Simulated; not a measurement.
## AlN/MgO: a barrier between doped leads

Wanted: conductance against doping for AlN/MgO. The lead is AlN rock salt(001) and the layer set into it MgO rock salt(001), on a common net of side 3.005 Å (+4.4 % and +0.0 % against typed lattice constants near PBE's). Layer spacings come from each crystal relaxed along the normal on that net, and the joins take the mean spacing. The first steps treat the bulk crystals alone.

Main program and level: unnamed code; PBE DFT, plane waves, PAW files, in the first sound run; inputs show where later runs differ.

**1. The structure**

Symmetry: Fm-3m, No. 225, cubic system. The conventional cell has a = 4.250 Å, b = 4.250 Å, c = 4.250 Å, α = 90.00°, β = 90.00°, γ = 90.00°. Nearest to O lie 6 Mg at 2.12 to 2.13 Å. Nearest to Mg lie 6 O at 2.12 to 2.13 Å. Farther neighbours and most contacts between anions are not listed.

Coordinates:

```cif
data_structure
_symmetry_space_group_name_H-M 'Fm-3m'
_symmetry_Int_Tables_number 225
_cell_length_a 4.2499
_cell_length_b 4.2499
_cell_length_c 4.2499
_cell_angle_alpha 90.000
_cell_angle_beta 90.000
_cell_angle_gamma 90.000
_cell_volume 76.76
loop_
_atom_site_label
_atom_site_type_symbol
_atom_site_symmetry_multiplicity
_atom_site_Wyckoff_symbol
_atom_site_fract_x
_atom_site_fract_y
_atom_site_fract_z
_atom_site_occupancy
O1 O 4 a 0.00000 0.00000 0.00000 1
Mg1 Mg 4 b 0.00000 0.50000 0.00000 1
```

**2. Relaxing along the normal, strain -0.0001, crystal MgO rock salt(001)**

The crystal is held to the common net and relaxed along the normal.

File input.yaml:

```yaml
crystal:
  lattice:
    - [3.005, 0.0, 0.0]
    - [0.0, 3.005, 0.0]
    - [0.0, 0.0, 4.2502017715]
  atoms:
    - { symbol: O, position: [0.0, 0.0, 0.0] }
    - { symbol: Mg, position: [0.5, 0.5, 0.0] }
    - { symbol: O, position: [0.5, 0.5, 0.5] }
    - { symbol: Mg, position: [0.0, 0.0, 0.5] }
kpoints:
  mp_grid: { grid: [8, 8, 6] }
scf:
  occupations: { method: fixed }
  max_iter: 120
hamiltonian:
  xc: pbe
output: {}
relax:
  f_tol: 0.01
  max_steps: 40
  cell: { fix: [a, b, angles] }
```

Command:

```bash
dft run input.yaml --threads 4 --pin off --max-ram 16384MiB --backend cpu --events-out ev --progress --plain --runs-dir out
```

Numbers of over 12 decimals in the logs are rounded to 6 here.

Output:

```text
Engine: dft, aarch64-unknown-linux-gnu
Pseudopotentials: kind: paw
Pseudopotential: O, paw, valence charge 6, recommended cutoff 420 eV (normal), O.paw
Pseudopotential: Mg, paw, valence charge 10, recommended cutoff 420 eV (normal), Mg.paw
Functional definition: PBE
  parameter kappa = 0.804
  parameter beta = 0.066725
  exchange = pbe_x(kappa = kappa, mu = beta*pi^2/3)
  correlation = pbe_c(beta = beta)
Crystal: 4 atoms, lattice volume = 38.379 Å³
Basis set: ecut = 420 eV, 727 PW (Γ), exchange–correlation on 48×48×60 points (8 copies of the dense FFT grid, shifted against one another)
Bands: 20, of which v1, the nominal top of the filled ones, is band 16 counted from 1 (15 counted from 0)
Symmetry: 32 space group operations
Space group: I4/mmm (ITA 139), of the structure as read, at distance tolerance 3.4e-5 Å
k-points: 60 of 384
Non-local potential: O, projectors of the file, l = 0: 2, l = 1: 2, l = 2: 1
Non-local potential: Mg, projectors of the file, l = 0: 3, l = 1: 2, l = 2: 1
PAW form: soft (Blöchl's): semilocal exchange-correlation on the pseudo side does not see the compensation charge
PAW one-centre angular grid: O, 110 points (default); XC on 64 Gauss nodes
PAW one-centre angular grid: Mg, 110 points (default); XC on 64 Gauss nodes
Initial density: superposition of atomic densities (neutral atoms: chi_scale 0, normalization atom), corrected by the library's trained network
Initial wavefunctions: pseudopotential atomic-orbital guess
Functional: x = pbe(κ = 0.804, μ = 0.219515), c = pbe(β = 0.066725)
SCF iter   1: F=—  HF=-4988.277987 eV  |F-HF|=—  |Δ(HF+E_count)|=         —  Δρ=5.21e-4  dr2=1.58e-5  ethr=1.77e-3  ⟨swp⟩=4.7  Hψ=4941  notcnv=0  defer=92
preconditioner: auto → none  [insulator: Δε(μ)=4.488 eV  Ē_g=15.654 eV  n_scr=14 (ndim 8)  ℏωp=24.0 eV  f_vac=0.000  ε∞_Penn≈3.3]
SCF iter   2: F=—  HF=-4988.277595 eV  |F-HF|=—  |Δ(HF+E_count)|=   3.91e-4  Δρ=2.77e-4  dr2=6.26e-6  ethr=4.94e-8  ⟨swp⟩=3.0  Hψ=2870  notcnv=0  defer=118
SCF iter   3: F=—  HF=-4988.277658 eV  |F-HF|=—  |Δ(HF+E_count)|=   6.29e-5  Δρ=1.39e-4  dr2=1.72e-6  ethr=1.96e-8  ⟨swp⟩=2.0  Hψ=1680  notcnv=0  defer=120
iter 4 did not close the SCF: its close was put off for the readings that it lacked (scf_convergence_deferred on its scf_iter line)
SCF iter   4: F=-4988.277677 eV  HF=-4988.277677 eV  |F-HF|=5.73e-7  |Δ(HF+E_count)|=   1.85e-5  Δρ=2.33e-5  dr2=2.56e-8  ethr=5.37e-9  ⟨swp⟩=2.0  Hψ=1678  notcnv=0  defer=120
iter 5 did not close the SCF: its close was put off for the readings that it lacked (scf_convergence_deferred on its scf_iter line)
SCF iter   5: F=-4988.277677 eV  HF=-4988.277677 eV  |F-HF|=6.29e-9  |Δ(HF+E_count)|=   5.82e-7  Δρ=5.95e-6  dr2=4.44e-9  ethr=8.01e-11  ⟨swp⟩=2.0  Hψ=2160  notcnv=0  defer=120
SCF iter   6: F=-4988.277677 eV  HF=-4988.277677 eV  |F-HF|=1.12e-10  |Δ(HF+E_count)|=   8.62e-9  Δρ=8.03e-7  dr2=1.29e-10  ethr=1.39e-11  ⟨swp⟩=1.8  Hψ=3682  notcnv=0
SCF 1 converged in 6 iterations: F = -4988.277677 eV  dr2 = 1.29e-10
  greatest PAW one-centre occupation: 1.000 electrons in one spin orbital (limit 2), on the Mg atom at site 3 (counted from 0), in its partial waves of l = 0
relax step   1: F+E_penalty+E_count = -4988.27767744 eV  Δ(F+E_penalty+E_count) = +0.000e0 eV  max|allowed force component| = 1.607e-29 eV/Å  Δτ_max = 0.0000 Å  P = +0.416 GPa  Ω = 38.379 Å³  fix = [a, b, alpha, beta, gamma]  reactions: a +0.423, b +0.423 GPa  (6 SCF iters, dr2 threshold 1.00e-7 eV, accepted)
Crystal: 4 atoms, lattice volume = 38.395 Å³
Initial density: handed on by an earlier stage of this run
Initial wavefunctions: those handed on with the density
iter 1 solved again at ethr=2.38e-9 eV; its pass at ethr=3.10e-3 eV (dr2=7.60e-7 eV) is discarded
SCF iter   1: F=—  HF=-4988.277941 eV  |F-HF|=—  |Δ(HF+E_count)|=         —  Δρ=5.79e-5  dr2=8.85e-7  ethr=2.38e-9  ⟨swp⟩=2.0  Hψ=5454  notcnv=0  defer=20
automatic band count: iteration 1 solves 19 bands in place of 20: the levels show a gap, and the empty bands left out lie too high to hold charge; the band table lists the bands solved (type scf.n_extra_bands for more)
preconditioner: auto → none  [insulator: Δε(μ)=4.482 eV  Ē_g=15.130 eV  n_scr=14 (ndim 8)  ℏωp=24.0 eV  f_vac=0.000  ε∞_Penn≈3.5]
SCF iter   2: F=—  HF=-4988.277653 eV  |F-HF|=—  |Δ(HF+E_count)|=   2.89e-4  Δρ=2.84e-5  dr2=2.08e-7  ethr=1.25e-9  ⟨swp⟩=3.0  Hψ=4870  notcnv=0
SCF iter   3: F=-4988.277653 eV  HF=-4988.277653 eV  |F-HF|=1.47e-8  |Δ(HF+E_count)|=   4.05e-8  Δρ=1.25e-5  dr2=4.78e-8  ethr=6.51e-10  ⟨swp⟩=2.7  Hψ=3956  notcnv=0
SCF 2 converged in 3 iterations: F = -4988.277653 eV  dr2 = 4.78e-8
relax step   2: F+E_penalty+E_count = -4988.27765257 eV  Δ(F+E_penalty+E_count) = +2.487e-5 eV  max|allowed force component| = 1.933e-29 eV/Å  Δτ_max = 0.0000 Å  P = +0.353 GPa  Ω = 38.395 Å³  energy of the carried Pulay correction = -5.794e-5 eV  fix = [a, b, alpha, beta, gamma]  reactions: a +0.385, b +0.385 GPa  (3 SCF iters, dr2 threshold 4.00e-7 eV, accepted)
Crystal: 4 atoms, lattice volume = 38.434 Å³
iter 1 solved again at ethr=1.81e-8 eV; its pass at ethr=3.10e-3 eV (dr2=5.80e-6 eV) is discarded
SCF iter   1: F=—  HF=-4988.277833 eV  |F-HF|=—  |Δ(HF+E_count)|=         —  Δρ=1.54e-4  dr2=6.73e-6  ethr=1.81e-8  ⟨swp⟩=2.0  Hψ=5454  notcnv=0  defer=7
automatic band count: iteration 1 solves 19 bands in place of 20: the levels show a gap, and the empty bands left out lie too high to hold charge; the band table lists the bands solved (type scf.n_extra_bands for more)
preconditioner: auto → none  [insulator: Δε(μ)=4.470 eV  Ē_g=15.119 eV  n_scr=14 (ndim 8)  ℏωp=24.0 eV  f_vac=0.000  ε∞_Penn≈3.5]
SCF iter   2: F=—  HF=-4988.277540 eV  |F-HF|=—  |Δ(HF+E_count)|=   2.94e-4  Δρ=7.20e-5  dr2=1.36e-6  ethr=1.81e-8  ⟨swp⟩=2.0  Hψ=2100  notcnv=0  defer=15
SCF iter   3: F=—  HF=-4988.277539 eV  |F-HF|=—  |Δ(HF+E_count)|=   2.67e-7  Δρ=3.41e-5  dr2=3.60e-7  ethr=4.24e-9  ⟨swp⟩=2.0  Hψ=1573  notcnv=0  defer=14
SCF iter   4: F=-4988.277539 eV  HF=-4988.277539 eV  |F-HF|=2.51e-10  |Δ(HF+E_count)|=   5.02e-8  Δρ=5.02e-6  dr2=3.12e-9  ethr=6.51e-10  ⟨swp⟩=4.0  Hψ=3774  notcnv=0
SCF 3 converged in 4 iterations: F = -4988.277539 eV  dr2 = 3.12e-9
relax step   3: F+E_penalty+E_count = -4988.27753924 eV  Δ(F+E_penalty+E_count) = +1.133e-4 eV  max|allowed force component| = 2.919e-29 eV/Å  Δτ_max = 0.0000 Å  P = +0.191 GPa  Ω = 38.434 Å³  energy of the carried Pulay correction = -2.064e-4 eV  fix = [a, b, alpha, beta, gamma]  reactions: a +0.287, b +0.287 GPa  (4 SCF iters, dr2 threshold 2.08e-7 eV, accepted)
Initial wavefunctions: pseudopotential atomic-orbital guess (no wavefunctions were taken with the density)
iter 1 solved again at ethr=3.41e-9 eV; its pass at ethr=3.10e-3 eV (dr2=1.09e-6 eV) is discarded
SCF iter   1: F=—  HF=-4988.277999 eV  |F-HF|=—  |Δ(HF+E_count)|=         —  Δρ=1.76e-5  dr2=2.40e-8  ethr=3.41e-9  ⟨swp⟩=3.4  Hψ=8646  notcnv=0  defer=117
preconditioner: auto → none  [insulator: Δε(μ)=4.471 eV  Ē_g=15.639 eV  n_scr=14 (ndim 8)  ℏωp=24.0 eV  f_vac=0.000  ε∞_Penn≈3.3]
SCF iter   2: F=—  HF=-4988.277708 eV  |F-HF|=—  |Δ(HF+E_count)|=   2.91e-4  Δρ=9.53e-6  dr2=7.32e-9  ethr=7.51e-11  ⟨swp⟩=3.0  Hψ=2859  notcnv=0  defer=117
SCF iter   3: F=—  HF=-4988.277708 eV  |F-HF|=—  |Δ(HF+E_count)|=   1.16e-8  Δρ=5.93e-6  dr2=2.83e-9  ethr=2.29e-11  ⟨swp⟩=2.1  Hψ=2159  notcnv=0  defer=117
SCF iter   4: F=—  HF=-4988.277708 eV  |F-HF|=—  |Δ(HF+E_count)|=   1.07e-8  Δρ=2.41e-6  dr2=1.34e-9  ethr=8.83e-12  ⟨swp⟩=2.2  Hψ=2011  notcnv=0  defer=117
SCF iter   5: F=-4988.277708 eV  HF=-4988.277708 eV  |F-HF|=1.18e-11  |Δ(HF+E_count)|=  1.20e-10  Δρ=4.34e-7  dr2=2.41e-11  ethr=1.00e-12  ⟨swp⟩=3.0  Hψ=5009  notcnv=0
SCF 4 converged in 5 iterations: F = -4988.277708 eV  dr2 = 2.41e-11
relax step   4: F+E_penalty+E_count = -4988.27770769 eV  Δ(F+E_penalty+E_count) = -1.684e-4 eV  max|allowed force component| = 1.479e-29 eV/Å  Δτ_max = 0.0000 Å  P = +0.201 GPa  Ω = 38.434 Å³  fix = [a, b, alpha, beta, gamma]  reactions: a +0.293, b +0.293 GPa  stress off target by 1.72e-2 GPa on what of the cell is left free  SCF on the basis re-selected at this cell (its energy is not comparable with the rows above)  (5 SCF iters)
basis re-selected at this cell: Δ(F+E_penalty+E_count) = -1.684e-4 eV, ΔP = +0.010 GPa vs the last step (what re-selecting the basis moved, of the pressure what is left beyond the Pulay correction that the steps carried, after the strain that the cell walked since its last selection, with what the two solves' SCF thresholds leave and, on support functions, any second-order correction that the steps lacked; it is no m [...]
SCF converged after 5 iterations
Free energy (F): -4988.277708 eV
Harris-Foulkes:  -4988.277708 eV  (|F-HF|=1.18e-11)
Internal energy: -4988.277708 eV  (E = F + TS)
E sigma→0 (E₀):  -4988.277708 eV
Fermi energy:    7.792196 eV
--- Per-component energies (eV) ---
  E_band       = -596.769097
  E_kinetic    = 510.085526
  E_local      = -3240.312432  (includes V_loc(G=0)·N_el)
  E_nonlocal   = 285.513735
  E_hartree    = 1121.353322
  E_xc         = -210.070500
  E_vxc        = -269.166425  (∫ρ·V_xc dr)
  E_paw        = -900.282492  (= ΣΔE_a)
  E_vpaw       = -125.601019  (= ΣTr[D̂ρ^β])
  E_aug_tail   = 0.004942  (compensation charges beyond the density's cutoff)
  E_ewald      = -2554.569809
  E_smearing   = -0.000000  (= −TS)
  E_closure    = -0.000000  (closes the sum)
  Σ components = -4988.277708   (vs F -4988.277708, Δ=0.00e0)
--- Forces (eV/Å), atoms counted from 1 ---
  atom   1  O     -0.00000000     0.00000000     0.00000000
  atom   2  Mg     0.00000000    -0.00000000    -0.00000000
  atom   3  O     -0.00000000     0.00000000    -0.00000000
  atom   4  Mg    -0.00000000     0.00000000    -0.00000000
  max |Σ_I F_I| component: 4.18e-29 eV/Å
--- Stress (GPa, compression-positive) ---
        0.293266      -0.000000      -0.000000
       -0.000000       0.293266       0.000000
       -0.000000       0.000000       0.017174
  P = ⅓ Tr σ = 0.2012 GPa (2.012 kbar)
--- Relaxed structure (3 steps of the walk, 3 accepted, 1 SCFs on fresh bases) ---
  F+E_penalty+E_count = -4988.27770769 eV   max|allowed force component| = 1.479e-29 eV/Å   (the final SCF, on the basis selected at the relaxed cell)
  cell:  # Å, volume = 38.4343 Å³
    - [3.005, 0, 0]
    - [0, 3.005, 0]
    - [0, 0, 4.256282]
  atoms:
    - { symbol: O, position: [0, 0, 0] }
    - { symbol: Mg, position: [0.500000, 0.500000, 0] }
    - { symbol: O, position: [0.500000, 0.500000, 0.5] }
    - { symbol: Mg, position: [0, 0, 0.5] }
```

The job ended after 2.3 s (4 threads of Arm Neoverse V1, shared host; peak memory 0.33 GiB).

The steps of the relaxation:

```
step  energy less that of the first step (eV)  largest force component (eV/Å)  pressure (GPa)  volume (Å³)
   1                                   0.0000                          0.0000            0.42        38.38
   2                                   0.0000                          0.0000            0.35        38.39
   3                                   0.0001                          0.0000            0.19        38.43
  4*                                   0.0000                          0.0000            0.20        38.43
```

Relaxation steps marked * repeat the geometry before them on a plane-wave basis chosen anew for their cell, so energy and pressure can jump there.

The run keeps the 32 symmetry operations that it works with, so distortions that break them were not tested.

| cell as run | before | after | change |
| --- | --- | --- | --- |
| a (Å) | 3.005 | 3.005 | +0.0 % |
| b (Å) | 3.005 | 3.005 | +0.0 % |
| c (Å) | 4.250 | 4.256 | +0.1 % |
| volume (Å³/atom) | 9.59 | 9.61 | +0.1 % |

The relaxed structure:

```cif
data_structure
_symmetry_space_group_name_H-M 'P 1'
_symmetry_Int_Tables_number 1
_cell_length_a 3.0050
_cell_length_b 3.0050
_cell_length_c 4.2563
_cell_angle_alpha 90.000
_cell_angle_beta 90.000
_cell_angle_gamma 90.000
_cell_volume 38.43
loop_
_atom_site_label
_atom_site_type_symbol
_atom_site_fract_x
_atom_site_fract_y
_atom_site_fract_z
_atom_site_occupancy
O1 O 0.00000 0.00000 0.00000 1
Mg2 Mg 0.50000 0.50000 0.00000 1
O3 O 0.50000 0.50000 0.50000 1
Mg4 Mg 0.00000 0.00000 0.50000 1
```

This step gave:

- free energy: -4988.2777 eV
- Fermi energy: 7.792 eV
- pressure: 0.2012 GPa

The cell grew by 0.1 % in volume.

**3. The bulk crystal and its band edges, strain -0.0001, crystal MgO rock salt(001)**

The band edges of this cell are searched, off the mesh as well.

Edit input.yaml of step 2 so:

```diff
@@ -4,3 +4,3 @@
     - [0.0, 3.005, 0.0]
-    - [0.0, 0.0, 4.2502017715]
+    - [0.0, 0.0, 4.2562817074]
   atoms:
@@ -12,2 +12,3 @@
   mp_grid: { grid: [8, 8, 6] }
+  band_path: { path: [VBM, CBM], npoints: 24 }
 scf:
@@ -17,6 +18,7 @@
   xc: pbe
-output: {}
-relax:
-  f_tol: 0.01
-  max_steps: 40
-  cell: { fix: [a, b, angles] }
+output:
+  eigenvalues: true
+checkpoint:
+  write: MgO.run
+  compress: false
+  write_wavefunctions: false
```

Output:

```text
[...]
Crystal: 4 atoms, lattice volume = 38.434 Å³
Basis set: ecut = 420 eV, 727 PW (Γ)
Bands: 20, of which v1, the nominal top of the filled ones, is band 16 counted from 1 (15 counted from 0)
Symmetry: 32 space group operations
[...]
k-points: 60 of 384
[...]
SCF iter   1: F=—  HF=-4988.277965 eV  |F-HF|=—  |Δ(HF+E_count)|=         —  Δρ=5.23e-4  dr2=1.66e-5  ethr=1.77e-3  ⟨swp⟩=4.7  Hψ=4945  notcnv=0  defer=92
[...]
SCF iter   6: F=-4988.277945 eV  HF=-4988.277945 eV  |F-HF|=1.35e-10  |Δ(HF+E_count)|=   1.05e-8  Δρ=8.39e-7  dr2=1.48e-10  ethr=1.17e-11  ⟨swp⟩=4.2  Hψ=4886  notcnv=0
SCF 1 converged in 6 iterations: F = -4988.277945 eV  dr2 = 1.48e-10
[...]
NSCF: frozen V_eff on 40 k-points
[...]
SCF converged after 6 iterations
Free energy (F): -4988.277945 eV
[...]
Internal energy: -4988.277945 eV  (E = F + TS)
E sigma→0 (E₀):  -4988.277945 eV
Fermi energy:    7.791847 eV
[...]
--- Band table (eV; the first three rows and the last of 60) ---
  k-point 0: bands = [... 12 lower, 6.4924, 7.7887, 7.7887, 7.7918, 12.2633, 16.9093, 17.4798, 20.5868]
  k-point 1: bands = [... 12 lower, 6.5663, 7.2694, 7.6852, 7.6852, 12.8678, 17.1328, 17.3983, 20.6604]
  k-point 2: bands = [... 12 lower, 6.7755, 6.7755, 7.4180, 7.4180, 14.1621, 16.7915, 17.8012, 20.4172]
  k-point 59: bands = [... 12 lower, 4.9423, 4.9423, 6.0800, 6.0800, 19.2579, 19.2579, 19.2579, 19.2579]
```

Elapsed: 1.6 s, on 4 threads; peak memory 0.3 GiB.

The column dr2 measures how far the density is from self-consistency, as an energy; F and HF (Harris–Foulkes) agree once it is small.

Numbers from this step:

```yaml
free_energy: -4988.2779 eV
gap_on_the_k_mesh: 4.471 eV
gap_on_path: 4.471 eV, by band count; negative where bands overlap
edge_places_on_path: 0, 0 1/A along the path
```

Levels at VBM (eV): -3.94, -1.30, -1.30, 0.00, 0.00, 0.00, 4.47.

The searched edges give 4.47 eV, as on the mesh.

(Part 1 of 3 ends here.)

[Logs are printed without paths, hosts, clocks, repeated set-up lines and the standing remarks that a program may print on its own settings, such as how far it seeks lower states.]

[Hosts, paths, dates, database ids (printed as entryN), source tags and the programs' standing remarks are cut or masked in the printed files.]
